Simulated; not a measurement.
Two G0W0 runs on MoSO (2H monolayer (Janus)).

The cell holds 3 atoms: 1 Mo, 1 O and 1 S. Its edges and angles: a = 3.000 Å, b = 3.000 Å, c = 28.800 Å, α = 90.0°, β = 90.0°, γ = 120.0°. Vacuum lies along c.

```xyz
3
Lattice="3.0000 0.0000 0.0000 -1.5000 2.5981 0.0000 0.0000 0.0000 28.8000" Properties=species:S:1:pos:R:3
Mo    0.0000    1.7321   14.6400
O     1.5000    0.8660   15.7888
S     1.5000    0.8660   13.0112
```

The structure was relaxed with PBE. The runs that relaxed it are not among those shown.

The first (start PBE, 3×3×1 mesh, 202 empty bands, screening to 54 eV, PAW set soft_1 files; 4 threads of Arm Neoverse V2, shared host) gave, on its mesh: starting gap 1.10 eV, G0W0 gap 1.78 eV, mean of 1 + 4πα/V (set by the cell height) 3.02, 9.9 s.

The second changes mesh from 3×3×1 to 6×6×1 and frequency model from contour deformation to plasmon pole. What does it give?

It gave: starting gap 1.09 eV, G0W0 gap 2.02 eV, mean of 1 + 4πα/V (set by the cell height) 2.79, 33 s. The G0W0 gap moves by +0.24 eV, −0.01 eV from the start and +0.25 eV from the correction. Σc changes by −0.44 eV at the valence top and +0.72 eV at the conduction bottom, and Σx − Vxc between them by −0.91 eV.

Limits: not at the basis limit; coarse mesh for a sheet; no spin-orbit coupling.

[Paths, hosts, dates, memory and timing lines, banners, echoed tables and standing remarks are left out of the program output.]

[Logs are printed without paths, hosts, clocks, repeated set-up lines and the standing remarks that a program may print on its own settings, such as how far it seeks lower states.]

[Runs of the session that timed out or met a known fault of the program may be left out.]

[Cells called generated may have been cut or substituted from an entry of the Crystallography Open Database or the Materials Project.]

[Hosts, paths, dates, database ids (printed as entryN), source tags and the programs' standing remarks are cut or masked in the printed files.]
